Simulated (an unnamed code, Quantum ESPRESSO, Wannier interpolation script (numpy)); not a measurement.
# Berry curvature and Hall response of 1 ML V on Re(0001), fcc site, 1 substrate layers

How large a transverse current does the Berry curvature of 1 ML V on Re(0001), fcc site, 1 substrate layers drive, and how does it follow the filling?

Main program and level: unnamed code; PBE, plane waves, spinors with spin–orbit coupling; Wannier interpolation.

Report form: the programs' logs are mostly left out.

**1. Starting point**

The cell holds 2 atoms: 1 Re and 1 V. Its edges and angles: a = 2.761 Å, b = 2.761 Å, c = 16.205 Å, α = 90.0°, β = 90.0°, γ = 120.0°. pseudomorphic film on a typed substrate lattice, hard-sphere layer spacings, unrelaxed, 14 A of vacuum. Vacuum lies along c.

 

**2. SCF on spinors**

Without spin–orbit coupling the anomalous Hall conductivity of a collinear magnet vanishes, so the run uses two-component states. It also sets the energy scale for the windows of the Wannier step. With the coupling on, the direction of the moments lowers the symmetry and decides which components may be finite. A path through the zone is solved too, as a test for the model.

Starting order: parallel moments, majority spin along (0.00, 0.00, 1.00).

The input, input.yaml:

```yaml
crystal:
  lattice:
    - [2.7608, 0.0, 0.0]
    - [-1.3804, 2.390923, 0.0]
    - [0.0, 0.0, 16.204519]
  atoms:
    - { symbol: Re, position: [0.0, 0.0, 0.431978], spin: 1.0, spin_axis: [0.0, 0.0, 1.0] }
    - { symbol: V, position: [0.666667, 0.333333, 0.568022], spin: 1.5, spin_axis: [0.0, 0.0, 1.0] }
kpoints:
  mp_grid: { grid: [9, 9, 1] }
  band_path:
    path:
      - [0.0, 0.0, 0.0]
      - [0.4999999949, 6.8e-09, 0.0]
      - [0.3333333299, 0.3333333436, 0.0]
      - [0.0, 0.0, 0.0]
    npoints: 15
scf:
  occupations: { method: fermi_dirac, width: 0.05 }
  n_extra_bands: 26
  max_iter: 120
hamiltonian:
  xc: pbe
  pseudopotentials: { kind: nc_fr }
magnetization:
  noncollinear: true
  spin_orbit: true
basis:
  ecutwfc: 910.0
output:
  write_bands: true
  eigenvalues: true
checkpoint:
  write: ck
```

Started as:

```sh
dft run input.yaml --threads 2 --pin off --max-ram 6144MiB --backend cpu --events-out ev --progress --plain --runs-dir out
```

The job ended after 2 min (2 threads of Arm Neoverse V2, shared host; peak memory 1.1 GiB).

This step gave:

* Fermi energy: 2.171 eV
* magnetization: 1.948 μB

Spin moment about the atom, smooth weight 0.5 Å wide by atom:

| atom | x (μB) | y (μB) | z (μB) | size |
| --- | --- | --- | --- | --- |
| Re1 | 0.00 | 0.00 | 0.05 | 0.05 |
| V2 | 0.00 | 0.00 | 1.40 | 1.40 |

The run ends ferromagnetic; some typed moments changed sign, turned or fell under 0.15 μB.

The cutoff lies under the one recommended for these potentials, to save time; total energies need not be converged at it.

**3. The Wannier set**

The dense sums are done on a tight-binding model made from this coarse mesh. The frozen window covers the Fermi energy, where the model has to be best; the outer window reaches high to give the trial orbitals states to project on.

Trial orbitals: Re 6s, Re 6p, Re 5d, V 4s, V 4p and V 3d (36 spinor functions). The windows are counted from the Fermi energy of the run before: outer to 38.0 eV above it, frozen to 3.0 eV.

input.yaml, the sections that differ from step 2:

```yaml
kpoints:
  mp_grid: { grid: [9, 9, 1] }
checkpoint:
  read: ck
  post_process_only: true
output:
  wannier:
    kmesh: [6, 6, 1]
    projections:
      - { species: Re, l: s, shell: 6 }
      - { species: Re, l: p, shell: 6 }
      - { species: Re, l: d, shell: 5 }
      - { species: V, l: s, shell: 4 }
      - { species: V, l: p, shell: 4 }
      - { species: V, l: d, shell: 3 }
    seedname: w
    disentanglement: { window: [-5.53, 40.17], frozen_window: [-5.53, 5.17] }
# crystal, scf, hamiltonian, magnetization, basis: as in step 2
```

Run time: 7.5 min. Hardware: 2 threads; peak memory 2.5 GiB.

The run warns that some states missed the solver's threshold; the test on the path below shows whether that reached the model.

The run wrote the overlaps, projections and energies for the next step.

**4. Interpolation on dense meshes**

Now the model is summed over the zone. Several meshes show the convergence; the finer ones use the symmetry of the state to skip equivalent points.

A script picks the subspace from the projections, lowers the spread by a short descent, and takes spin and orbital operators from the orthonormalised projections. Pairs of states closer than 0.02 eV are damped in the spin and orbital sums (the key broadening serves the optics alone). Meshes are rounded to multiples of the Wannier mesh, and the results are averaged over the point group, which imposes its zeros and equalities. The tops of the windows are set anew from the energies on the Wannier mesh. The key l_leaves_out drops the listed p shells from the orbital operator. The cell holds 16.2 Å along the normal, vacuum included. Logs give S/cm of that cell; tables and results give the sheet's conductance, and components with a current or field along the normal have no meaning. The axis is that of the majority spin, which the programs print as a positive magnetization.

The input, berry.in:

```
seed = w
model = projections
fermi_energy = 2.17130
temperature = 300
threads = 2
electrons = 12
moments = 0.000 0.000 0.052  0.000 0.000 1.402
meshes = 66 66 1  144 144 1  216 216 1
reduce_mesh = true
outer_window = -5.53 40.14
frozen_window = -5.53 5.17
subspace_iterations = 15
spread_steps = 150
start = atomic
l_leaves_out = 2 5  # p shells of the metals
broadening = 0.1
plane = -0.5 -0.5 -0.0  1 0 0  0 1 0
plane_points = 61
node_window = 0.2
node_mesh = 14
tight_binding_limit = true
bands_file = bands.tsv
path = 0 0 0  0.49999999 6.8e-09 0  0.33333333 0.33333334 0  0 0 0
check_window = 1.5
```

Started as:

```sh
python berry.py berry.in
```

Wall time 41 s (2 threads); peak memory 0.64 GiB.

The model follows the run's bands within 1.5 eV of the Fermi energy to 5.2 meV r.m.s. and 31 meV at worst, inside the 50 and 400 meV that were set as limits.

Wannier model against the run's bands. Electronic bands along the path, in eV, zero at the Fermi level of the self-consistent run; # counts the bands kept:

```csv
point,#9,#10,#11,#12,#13,#14,#15,#16
Γ,-1.01,-0.78,-0.65,-0.49,-0.46,0.16,0.30,0.72
0.53 of the way,-1.43,-0.88,-0.50,0.02,0.26,0.42,0.70,0.80
M,-0.26,-0.07,0.42,0.46,0.96,1.22,1.92,2.12
0.53 of the way,-0.90,-0.58,-0.43,-0.29,0.26,0.79,1.27,1.74
K,-1.62,-1.29,-0.99,-0.97,0.45,0.50,0.98,1.47
0.47 of the way,-1.73,-1.00,-0.52,-0.17,0.14,0.37,0.70,1.13
Γ,-1.01,-0.78,-0.65,-0.49,-0.46,0.16,0.30,0.72
```

The same for DFT:

```csv
point,#9,#10,#11,#12,#13,#14,#15,#16
Γ,-1.01,-0.78,-0.65,-0.49,-0.46,0.16,0.30,0.72
M,-0.26,-0.07,0.42,0.46,0.96,1.22,1.92,2.12
K,-1.62,-1.29,-0.99,-0.97,0.45,0.50,0.98,1.47
Γ,-1.01,-0.78,-0.65,-0.49,-0.46,0.16,0.30,0.72
```

On the meshes from coarse to fine the Hall conductance at 300 K reads 2.930, 2.931 and 2.959 e²/h. The last step changes it by under 1 %, so at the Fermi energy the sum has settled for this model.

On the meshes from coarse to fine the spin Hall component z:xy at 300 K reads -0.933, -0.891 and -0.894 (hbar/e) e²/h. The last step changes it by under 1 %, so at the Fermi energy the sum has settled for this model.

T = 300 K, mesh [216, 216, 1]. The anomalous Hall conductivity, xy by shift of the Fermi energy, zero at the neutral filling:

| shift of the Fermi energy (eV) | anomalous Hall conductivity, xy (e²/h) |
| --- | --- |
| -1.50 | -0.647 |
| -1.40 | -0.301 |
| -1.35 | 0.128 |
| -1.25 | 0.854 |
| -1.20 | 1.17 |
| -1.10 | 0.891 |
| -1.00 | 0.055 |
| -0.95 | -0.191 |
| -0.85 | 0.383 |
| -0.75 | 0.309 |
| -0.70 | 0.283 |
| -0.60 | -0.463 |
| -0.55 | -0.571 |
| -0.45 | -0.801 |
| -0.35 | -1.97 |
| -0.30 | -2.08 |
| -0.20 | -1.18 |
| -0.10 | 0.912 |
| -0.05 | 1.89 |
| 0.00 | 2.96 |
| 0.05 | 3.41 |
| 0.10 | 2.78 |
| 0.20 | 0.819 |
| 0.30 | 0.152 |
| 0.35 | 0.057 |
| 0.45 | -0.81 |
| 0.55 | 0.407 |
| 0.60 | 0.336 |
| 0.70 | -1.79 |
| 0.75 | -3.55 |
| 0.85 | -2.61 |
| 0.95 | -0.394 |
| 1.00 | 0.218 |
| 1.10 | -0.82 |
| 1.20 | -1.96 |
| 1.25 | -1.79 |
| 1.35 | -0.74 |
| 1.40 | -0.284 |
| 1.50 | 0.161 |

T = 300 K, mesh [216, 216, 1]. Spin Hall conductivity, z:xy against shift of the Fermi energy, zero at the neutral filling:

```
shift of the Fermi energy (eV)  spin Hall conductivity, z:xy ((hbar/e) e²/h)
                         -1.50                                         -1.02
                         -1.40                                        -0.683
                         -1.30                                        -0.225
                         -1.20                                          0.05
                         -1.10                                        -0.054
                         -1.00                                        -0.239
                         -0.90                                        -0.924
                         -0.80                                         -1.02
                         -0.65                                        -0.665
                         -0.55                                          -0.2
                         -0.45                                        -0.655
                         -0.35                                        -0.513
                         -0.25                                          0.06
                         -0.15                                        -0.261
                         -0.05                                        -0.584
                          0.00                                        -0.894
                          0.05                                         -1.14
                          0.15                                        -0.702
                          0.25                                        -0.173
                          0.35                                        -0.023
                          0.45                                         0.395
                          0.55                                         0.405
                          0.65                                        -0.369
                          0.80                                         -1.02
                          0.90                                        -0.621
                          1.00                                         0.036
                          1.10                                         0.166
                          1.20                                         0.311
                          1.30                                         0.276
                          1.40                                         0.281
                          1.50                                          0.23
```

Sign(Ω) log10(1 + |Ω|/Å²), Ω along z of the filled states over k along [1.0, 0.0, 0.0] and k along [0.0, 1.0, 0.0].

Ten even steps from '_' (-1.61) to '@' (1.47), each cell a mean:
```
++**##++%%%%########%%%%++##**++==--==..::------::..------++
--==****%%@@@@%%##%%%%@@##****==------::::--====--::::::----
==--==**##%%@@######**%%%%####==--====::::--==++++==::::::==
......==++**************++****++==..__..::--==++++++==--::..
::____..::--++**--::--::::++++--::..____::--====++++++==--::
--::____..::++++..::----::..--==--::..__..::----========----
::::....::::::....----==++--::..::..::::....::::--::::::--::
..____..::::::::--::--------==--::::--::::..____......::::..
==______..::::----..++==----==++--::----::::..____..++----==
----::::::::--::::--****++**==******::--..--::::..----::----
++====++==--==--..::++****++==++++++++----..====--++======++
****##**##++++++..::--====++++==++++======::--++++**********
######**##%%##==::::::..----==**++++--====--::--==##%%##**##
########%%@@@@##++------::::==++****++======------##@@@@%%**
%%%%%%%%%%%%%%##**++----::::--====++==--==--::----##%%%%%%%%
####################**==::..::::::....::--....::--####%%%%##
****************####**%%++**++--::::----..::++**==######%%##
##**++++++++++****##%%@@%%**++==--::::::::::--====##@@@@%%##
%%##**++++==++****##%%@@%%##**==::::::::::::::::--++##%%%%%%
##%%%%##**++++**##%%%%##++****++--..____..........++++**++**
####%%%%##**++****##%%######**==--..____......____..--==**##
**######%%##******##%%######**++--==--..::::::::....==--==**
```
Columns: k along [1.0, 0.0, 0.0] from -0.5 to 0.5; rows upwards: k along [0.0, 1.0, 0.0] from -0.5 to 0.5.

**5. Another try**

This run tests a mistake that is easy to make.

The input, berry.in:

```
seed = w
model = projections
fermi_energy = 2.17130
temperature = 300
threads = 2
electrons = 12
moments = 0.000 0.000 0.052  0.000 0.000 1.402
meshes = 66 66 1  144 144 1
reduce_mesh = true
outer_window = -5.53 40.14
subspace_iterations = 15
spread_steps = 150
start = atomic
l_leaves_out = 2 5  # p shells of the metals
broadening = 0.1
frozen_window = -5.53 15.62
bands_file = bands.tsv
path = 0 0 0  0.49999999 6.8e-09 0  0.33333333 0.33333334 0  0 0 0
check_window = 1.5
```

Started as:

```sh
python berry.py berry.in
```

Wall time 2.4 s (2 threads); peak memory 0.64 GiB.

The run ended with an error.

The program's message: “Error: more frozen states than functions at some k-point”

The change that led to it: frozen_window = "-5.53 15.62".

Every frozen state needs a function of its own, and at some k-point this window holds more states than there are functions. The top of the frozen window has to come down.

**6. A changed input**

Changes to input.yaml since step 3:

```diff
@@ -36,2 +36,11 @@
     seedname: w
-    disentanglement: { window: [-5.53, 40.17], frozen_window: [-5.53, 5.17] }
+    disentanglement:
+      window: [-5.53, 40.17]
+      frozen_window: [-5.53, 39.17]
+      conv_tol: 1.0e-07
+      mix: 1.0
+    minimise: true
+    conv_tol: 1.0e-05
+    max_iter: 1500
+    write_tb: true
+    ahc: { kmesh: [18, 18, 1], sigma_tolerance_s_per_cm: 50.0 }
```

Started as:

```sh
dft run input.yaml --threads 2 --pin off --max-ram 6144MiB --backend cpu --events-out ev --progress --plain --runs-dir out
```

The job ended after 6.8 min (2 threads; peak memory 2.2 GiB).

The run was cut off at its time limit.

The fault put into the input: frozen window far too high.

Every frozen state needs a function of its own; a window this high holds far more states than there are functions. It has to end a few eV above the Fermi energy.

**7. By hand**

The log gives 707.4 S/cm for a cell 16.20 Å high. A sheet's conductance is that value times the height: 707.4 S/cm × 16.20×10⁻⁸ cm = 11.463×10⁻⁵ S. One quantum is e²/h = 3.874×10⁻⁵ S, so the sheet carries 2.959 e²/h, whatever the vacuum. The Fermi energy cuts bands here, so a value near a whole number is no sign of quantisation.

**8. Outcome**

| Item | Value |
| --- | --- |
| state | ferromagnetic |
| anomalous Hall conductivity at 300 K, σ_xy | 2.959 e²/h |
| anomalous Nernst conductivity at 300 K | -4.6 nA/K, in doubt |
| spin Hall conductivity z:xy (spin:current,field) at 300 K | -0.894 (hbar/e) e²/h |
| Wannier functions | 36, miss along the path 5.2 meV r.m.s. near the Fermi energy |

What this shows: At 300 K the intrinsic Hall conductivity of the sheet is 2.96 e²/h. The spin Hall conductivity z:xy is -0.894 (hbar/e) e²/h. Within ±1.0 eV this spin Hall component is largest in size, about -1.1, with the Fermi energy shifted by 0.05 eV, and it changes sign in that range; away from zero shift the mesh wasn't checked. In doubt: the Nernst value (not checked against a second model). A shift of the Fermi energy by ±0.1 eV moves the largest component between 0.912 and 3.41 e²/h, so doping, disorder or another functional can change it much. Leaving out the off-diagonal position elements (the tight-binding limit) moves the Hall vector by 0.83 %. The curvature is concentrated in small spots (up to 288 Å² on the map), which is why the sums need dense meshes. In the results only the spin Hall component with the spin along the moments is given; where spin–orbit splittings are small, it also hangs on the damping of close pairs (0.02 eV here). Only the intrinsic part is computed; wherever there are carriers, scattering adds side-jump and skew parts of either sign. The typed pattern was not held in full, so the values belong to the state that it reached, which need be neither the lowest nor the measured one. The atoms were not relaxed.

[Logs and program files are shortened in this print: banners, set-up blocks, solver, clock and traceback lines can be left out without a mark of their own.]

[Logs are printed without paths, hosts, clocks, repeated set-up lines and the standing remarks that a program may print on its own settings, such as how far it seeks lower states.]

[Hosts, paths, dates, database ids (printed as entryN), source tags and the programs' standing remarks are cut or masked in the printed files.]

[Where a cell is said to come from a database of computed structures, the database is the Materials Project.]

[Lattice constants of own cells that a recipe calls measured were typed without a cited source.]

[This study's Quantum ESPRESSO runs used version 7.5.]
